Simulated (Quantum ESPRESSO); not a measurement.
# LaP (invented, zincblende type): band edges, effective masses and transport

Wanted: the gap, valleys, effective masses and constant-relaxation-time transport of LaP (invented, zincblende type).

Method: DFT PBE, scalar-relativistic, plane waves, SSSP efficiency pseudopotentials, in Quantum ESPRESSO 7.5.

## Step 1: The starting structure

It takes space group F-43m (No. 216, cubic). Conventional cell: a = 7.321 Å, b = 7.321 Å, c = 7.321 Å, α = 90.00°, β = 90.00°, γ = 90.00°. Nearest to La lie 4 P at 3.17 Å. Nearest to P lie 4 La at 3.17 Å. Farther neighbours are not listed.

Structure file:

```cif
data_structure
_symmetry_space_group_name_H-M 'F-43m'
_symmetry_Int_Tables_number 216
_cell_length_a 7.3208
_cell_length_b 7.3208
_cell_length_c 7.3208
_cell_angle_alpha 90.000
_cell_angle_beta 90.000
_cell_angle_gamma 90.000
_cell_volume 392.35
loop_
_atom_site_label
_atom_site_type_symbol
_atom_site_symmetry_multiplicity
_atom_site_Wyckoff_symbol
_atom_site_fract_x
_atom_site_fract_y
_atom_site_fract_z
_atom_site_occupancy
La1 La 4 a 0.00000 0.00000 0.00000 1
P1 P 4 d 0.25000 0.25000 0.75000 1
```

## Step 2: A first look on a coarse mesh

A cheap first run: it tells metal from semiconductor and sets the mesh and the occupations of what follows.

probe.in

```
&control
   calculation = 'scf'
   prefix = 'x'
   outdir = './tmp'
   pseudo_dir = './pseudo'
   tprnfor = .true.
   tstress = .true.
   verbosity = 'high'
/
&system
   ibrav = 0
   nat = 2
   ntyp = 2
   ecutwfc = 45.0
   ecutrho = 360.0
   occupations = 'smearing'
   smearing = 'gaussian'
   degauss = 0.01
/
&electrons
   conv_thr = 1.0d-07
   mixing_beta = 0.7
   electron_maxstep = 100
/
ATOMIC_SPECIES
 La    138.9055  La.upf
 P      30.9738  P.upf
CELL_PARAMETERS angstrom
     0.000000000    3.660400000    3.660400000
     3.660400000    0.000000000    3.660400000
     3.660400000    3.660400000    0.000000000
ATOMIC_POSITIONS crystal
 La     0.000000000   0.000000000   0.000000000
 P      0.250000000   0.250000000   0.250000000
K_POINTS automatic
 4 4 4 0 0 0
```

Launch:

```console
$ OMP_NUM_THREADS=1 mpirun -n 4 pw.x -nk 4 -in probe.in > probe.out
```

The program printed:

```text
Program PWSCF v.7.5

     This program is part of the open-source Quantum ESPRESSO suite
     for quantum simulation of materials; please cite
         "P. Giannozzi et al., J. Phys.:Condens. Matter 21 395502 (2009);
         "P. Giannozzi et al., J. Phys.:Condens. Matter 29 465901 (2017);
         "P. Giannozzi et al., J. Chem. Phys. 152 154105 (2020);
     in publications or presentations arising from this work. More details at

     file La.upf: wavefunction(s)  6S 0P 5D 0D 4F 0F renormalized
     Message from routine setup:
     using ibrav=0 with symmetry is DISCOURAGED, use correct ibrav instead

     G-vector sticks info
     --------------------
     sticks:   dense  smooth     PW     G-vecs:    dense   smooth      PW
     Sum        2383    1189    349                76393    26933    4279

     Using Slab Decomposition

     bravais-lattice index     =            0
     lattice parameter (alat)  =       9.7823  a.u.
     unit-cell volume          =     661.9303 (a.u.)^3
     number of atoms/cell      =            2
     number of atomic types    =            2
     number of electrons       =        16.00
     number of Kohn-Sham states=           12
     kinetic-energy cutoff     =      45.0000  Ry
     charge density cutoff     =     360.0000  Ry
     scf convergence threshold =      1.0E-07
     mixing beta               =       0.7000
     number of iterations used =            8  plain     mixing
     Exchange-correlation= PBE
                           (   1   4   3   4   0   0   0)

     celldm(1)=   9.782332  celldm(2)=   0.000000  celldm(3)=   0.000000
     celldm(4)=   0.000000  celldm(5)=   0.000000  celldm(6)=   0.000000

     crystal axes: (cart. coord. in units of alat)
               a(1) = (   0.000000   0.707107   0.707107 )
               a(2) = (   0.707107   0.000000   0.707107 )
               a(3) = (   0.707107   0.707107   0.000000 )

     reciprocal axes: (cart. coord. in units 2 pi/alat)
               b(1) = ( -0.707107  0.707107  0.707107 )
               b(2) = (  0.707107 -0.707107  0.707107 )
               b(3) = (  0.707107  0.707107 -0.707107 )

     PseudoPot. # 1 for La read from file:
     ./pseudo/La.upf
     Pseudo is Projector augmented-wave + core cor, Zval = 11.0
     Shape of augmentation charge: BESSEL
     Using radial grid of 1101 points,  8 beta functions with:
                l(1) =   0
                l(2) =   0
                l(3) =   1
                l(4) =   1
                l(5) =   2
                l(6) =   2
                l(7) =   3
                l(8) =   3
     Q(r) pseudized with 0 coefficients

     PseudoPot. # 2 for P  read from file:
     ./pseudo/P.upf
     Pseudo is Ultrasoft + core correction, Zval =  5.0
     Using radial grid of 1147 points,  6 beta functions with:
                l(1) =   0
                l(2) =   0
                l(3) =   1
                l(4) =   1
                l(5) =   2
                l(6) =   2
     Q(r) pseudized with 0 coefficients

     atomic species   valence    mass     pseudopotential
     La               11.00   138.90550     La( 1.00)
     P                 5.00    30.97380     P ( 1.00)

     24 Sym. Ops. (no inversion) found

                                    s                        frac. trans.

      isym =  1     identity

 cryst.   s( 1) = (     1          0          0      )
                  (     0          1          0      )
                  (     0          0          1      )

 cart.    s( 1) = (  1.0000000 -0.0000000  0.0000000 )
                  ( -0.0000000  1.0000000  0.0000000 )
                  ( -0.0000000  0.0000000  1.0000000 )

      isym =  2     180 deg rotation - cart. axis [0,0,1]

 cryst.   s( 2) = (     0          1         -1      )
                  (     1          0         -1      )
                  (     0          0         -1      )

 cart.    s( 2) = ( -1.0000000  0.0000000  0.0000000 )
                  (  0.0000000 -1.0000000  0.0000000 )
                  (  0.0000000 -0.0000000  1.0000000 )

      isym =  3     180 deg rotation - cart. axis [0,1,0]

 cryst.   s( 3) = (     0         -1          1      )
                  (     0         -1          0      )
                  (     1         -1          0      )

 cart.    s( 3) = ( -1.0000000 -0.0000000 -0.0000000 )
                  (  0.0000000  1.0000000 -0.0000000 )
                  (  0.0000000  0.0000000 -1.0000000 )

      isym =  4     180 deg rotation - cart. axis [1,0,0]

 cryst.   s( 4) = (    -1          0          0      )
                  (    -1          0          1      )
                  (    -1          1          0      )

 cart.    s( 4) = (  1.0000000  0.0000000 -0.0000000 )
                  ( -0.0000000 -1.0000000 -0.0000000 )
                  ( -0.0000000 -0.0000000 -1.0000000 )

      isym =  5     120 deg rotation - cart. axis [-1,-1,-1]

 cryst.   s( 5) = (     0          0          1      )
[...]
cart.    s( 5) = (  0.0000000  1.0000000 -0.0000000 )
[...]
isym =  6     120 deg rotation - cart. axis [-1,1,1]

 cryst.   s( 6) = (     1         -1          0      )
[...]
cart.    s( 6) = ( -0.0000000 -1.0000000 -0.0000000 )
[...]
isym =  7     120 deg rotation - cart. axis [1,1,-1]

 cryst.   s( 7) = (    -1          1          0      )
[...]
cart.    s( 7) = ( -0.0000000  1.0000000  0.0000000 )
[...]
isym =  8     120 deg rotation - cart. axis [1,-1,1]

 cryst.   s( 8) = (     0          0         -1      )
[...]
cart.    s( 8) = (  0.0000000 -1.0000000  0.0000000 )
[...]
isym =  9     120 deg rotation - cart. axis [1,1,1]

 cryst.   s( 9) = (     0          1          0      )
[...]
cart.    s( 9) = ( -0.0000000  0.0000000  1.0000000 )
[...]
isym = 10     120 deg rotation - cart. axis [-1,1,-1]

 cryst.   s(10) = (    -1          0          1      )
[...]
cart.    s(10) = (  0.0000000 -0.0000000  1.0000000 )
[...]
isym = 11     120 deg rotation - cart. axis [1,-1,-1]

 cryst.   s(11) = (     1          0         -1      )
[...]
cart.    s(11) = (  0.0000000  0.0000000 -1.0000000 )
[...]
isym = 12     120 deg rotation - cart. axis [-1,-1,1]

 cryst.   s(12) = (     0         -1          0      )
[...]
cart.    s(12) = ( -0.0000000 -0.0000000 -1.0000000 )
[...]
256 MiB given to the printing process from OS
            78 MiB allocation reported by mallinfo(arena+hblkhd)
------------------
     ethr =  1.87E-08,  avg # of iterations =  4.1

     negative rho (up, down):  1.177E-04 0.000E+00

     End of self-consistent calculation

          k = 0.0000 0.0000 0.0000 (  3383 PWs)   bands (ev):

   -29.5358 -13.0936 -13.0936 -13.0936  -4.5913   2.5675   2.5675   2.5675
     4.6729   5.2052   5.2052   5.2053

     occupation numbers
     1.0000   1.0000   1.0000   1.0000   1.0000   1.0000   1.0000   1.0000
     0.0000   0.0000   0.0000   0.0000

          k = 0.1768 0.1768-0.1768 (  3377 PWs)   bands (ev):

   -29.5345 -13.1322 -13.0986 -13.0986  -4.4625   2.3316   2.7017   2.7017
     5.0321   5.1900   5.1996   5.2008

     occupation numbers
     1.0000   1.0000   1.0000   1.0000   1.0000   1.0000   1.0000   1.0000
     0.0000   0.0000   0.0000   0.0000

          k =-0.3536-0.3536 0.3536 (  3354 PWs)   bands (ev):

   -29.5332 -13.1700 -13.1037 -13.1037  -4.3397   2.3888   2.8169   2.8169
     5.0956   5.1581   5.1704   5.1705

     occupation numbers
     1.0000   1.0000   1.0000   1.0000   1.0000   1.0000   1.0000   1.0000
     0.0000   0.0000   0.0000   0.0000

          k = 0.3536 0.0000 0.0000 (  3359 PWs)   bands (ev):

   -29.5340 -13.1338 -13.1058 -13.1058  -4.4197   2.1462   2.8527   2.8527
     5.0213   5.1441   5.2032   5.2159

     occupation numbers
     1.0000   1.0000   1.0000   1.0000   1.0000   1.0000   1.0000   1.0000
     0.0000   0.0000   0.0000   0.0000

          k =-0.1768-0.5303 0.5303 (  3366 PWs)   bands (ev):

   -29.5327 -13.1616 -13.1208 -13.1108  -4.2970   2.2883   2.8978   3.0182
     4.9956   5.1626   5.1685   5.1993

     occupation numbers
     1.0000   1.0000   1.0000   1.0000   1.0000   1.0000   1.0000   1.0000
     0.0000   0.0000   0.0000   0.0000

          k = 0.0000-0.3536 0.3536 (  3378 PWs)   bands (ev):

   -29.5332 -13.1520 -13.1217 -13.1037  -4.3377   2.4329   2.7070   2.8689
     5.0714   5.1721   5.1752   5.1898

     occupation numbers
     1.0000   1.0000   1.0000   1.0000   1.0000   1.0000   1.0000   1.0000
     0.0000   0.0000   0.0000   0.0000

          k =-0.7071 0.0000 0.0000 (  3378 PWs)   bands (ev):

   -29.5323 -13.1727 -13.1180 -13.1180  -4.2564   2.0260   3.2437   3.2437
     4.8917   5.1544   5.1654   5.2138

     occupation numbers
     1.0000   1.0000   1.0000   1.0000   1.0000   1.0000   1.0000   1.0000
     0.0000   0.0000   0.0000   0.0000

          k =-0.7071 0.3536 0.0000 (  3380 PWs)   bands (ev):

   -29.5323 -13.1598 -13.1311 -13.1182  -4.2563   2.5755   2.5762   3.2566
     4.8635   5.1637   5.1718   5.1987

     occupation numbers
     1.0000   1.0000   1.0000   1.0000   1.0000   1.0000   1.0000   1.0000
     0.0000   0.0000   0.0000   0.0000

     the Fermi energy is     3.9416 ev

!    total energy              =    -472.38267492 Ry
     estimated scf accuracy    <       0.00000008 Ry
     smearing contrib. (-TS)   =      -0.00000000 Ry
     internal energy E=F+TS    =    -472.38267492 Ry

     The total energy is F=E-TS. E is the sum of the following terms:
     one-electron contribution =     -22.81054445 Ry
     hartree contribution      =      16.01489037 Ry
     xc contribution           =     -17.22744937 Ry
     ewald contribution        =     -54.76261433 Ry
     one-center paw contrib.   =    -393.59695714 Ry
      -> PAW hartree energy AE =      33.70991916 Ry
      -> PAW hartree energy PS =     -33.70468910 Ry
      -> PAW xc energy AE      =    -405.21020949 Ry
      -> PAW xc energy PS      =      11.60802229 Ry
      -> total E_H with PAW    =      16.02012043 Ry
      -> total E_XC with PAW   =    -410.82963657 Ry

     convergence has been achieved in  22 iterations

     negative rho (up, down):  1.177E-04 0.000E+00

     Forces acting on atoms (cartesian axes, Ry/au):

     atom    1 type  1   force =     0.00000000    0.00000000    0.00000000
     atom    2 type  2   force =     0.00000000    0.00000000    0.00000000
     The non-local contrib.  to forces
     atom    1 type  1   force =     0.00000000    0.00000000    0.00000000
     atom    2 type  2   force =     0.00000000    0.00000000   -0.00000000
     The ionic contribution  to forces
     atom    1 type  1   force =    -0.00000000   -0.00000000   -0.00000000
     atom    2 type  2   force =    -0.00000000   -0.00000000   -0.00000000
     The local contribution  to forces
     atom    1 type  1   force =     0.00000000    0.00000000    0.00000000
     atom    2 type  2   force =     0.00000000    0.00000000    0.00000000
     The core correction contribution to forces
     atom    1 type  1   force =     0.00000000    0.00000000    0.00000000
     atom    2 type  2   force =    -0.00000000    0.00000000    0.00000000
     The Hubbard contrib.    to forces
     atom    1 type  1   force =     0.00000000    0.00000000    0.00000000
     atom    2 type  2   force =     0.00000000    0.00000000    0.00000000
     The SCF correction term to forces
     atom    1 type  1   force =    -0.00000000    0.00000000   -0.00000000
     atom    2 type  2   force =     0.00000000   -0.00000000   -0.00000000

     Total force =     0.000000     Total SCF correction =     0.000000

     Computing stress (Cartesian axis) and pressure

     negative rho (up, down):  1.177E-04 0.000E+00
          total   stress  (Ry/bohr**3)                   (kbar)     P=      -77.98
  -0.00053012  -0.00000000  -0.00000000          -77.98       -0.00       -0.00
  -0.00000000  -0.00053012  -0.00000000           -0.00      -77.98       -0.00
  -0.00000000  -0.00000000  -0.00053012           -0.00       -0.00      -77.98

     kinetic stress (kbar)   3385.61      0.00     -0.00
                                0.00   3385.61     -0.00
                               -0.00     -0.00   3385.61

     local   stress (kbar)  -2493.94     -0.00     -0.00
                               -0.00  -2493.94     -0.00
                               -0.00     -0.00  -2493.94

     nonloc. stress (kbar)   2968.05      0.00     -0.00
                                0.00   2968.05      0.00
                               -0.00      0.00   2968.05

     hartree stress (kbar)   1186.36     -0.00      0.00
                               -0.00   1186.36      0.00
                                0.00      0.00   1186.36

     exc-cor stress (kbar)    175.77      0.00     -0.00
                                0.00    175.77     -0.00
                               -0.00     -0.00    175.77

     corecor stress (kbar)  -1243.08     -0.00     -0.00
                               -0.00  -1243.08      0.00
                               -0.00      0.00  -1243.08

     ewald   stress (kbar)  -4056.75      0.00      0.00
                                0.00  -4056.75      0.00
                                0.00      0.00  -4056.75

     hubbard stress (kbar)      0.00      0.00      0.00
                                0.00      0.00      0.00
                                0.00      0.00      0.00

     DFT-D   stress (kbar)      0.00      0.00      0.00
[...]
XDM     stress (kbar)      0.00      0.00      0.00
[...]
dft-nl  stress (kbar)      0.00      0.00      0.00
                                0.00      0.00      0.00
                                0.00      0.00      0.00

     TS-vdW  stress (kbar)      0.00      0.00      0.00
                                0.00      0.00      0.00
                                0.00      0.00      0.00

     MDB     stress (kbar)      0.00      0.00      0.00
                                0.00      0.00      0.00
                                0.00      0.00      0.00

     3D-RISM stress (kbar)      0.00      0.00      0.00
                                0.00      0.00      0.00
                                0.00      0.00      0.00

     Writing all to output data dir ./tmp/x.save/ :
     XML data file, charge density, pseudopotentials, collected wavefunctions

   JOB DONE.
```

Wall time 31 s (4 MPI ranks of AMD EPYC 9R14 (Zen 4), shared host); peak memory 0.25 GiB.

A gap read on the k-mesh alone can miss the band edges.

This step gave:

- free energy: -6427.0937 eV
- energy per atom: -3213.5469 eV
- volume per atom: 49.04 Å³
- pressure: -7.798 GPa
- gap on the ground-state mesh: 1.416 eV

The cell starts stretched (-7.8 GPa), and the mesh shows a gap of 1.42 eV.

(Part 1 of 6 ends here.)

[Launcher and loader lines and one remark on files are left out of these logs.]

[Logs are printed without paths, hosts, clocks, repeated set-up lines and the standing remarks that a program may print on its own settings, such as how far it seeks lower states.]

[Hosts, paths, dates, database ids (printed as entryN), source tags and the programs' standing remarks are cut or masked in the printed files.]
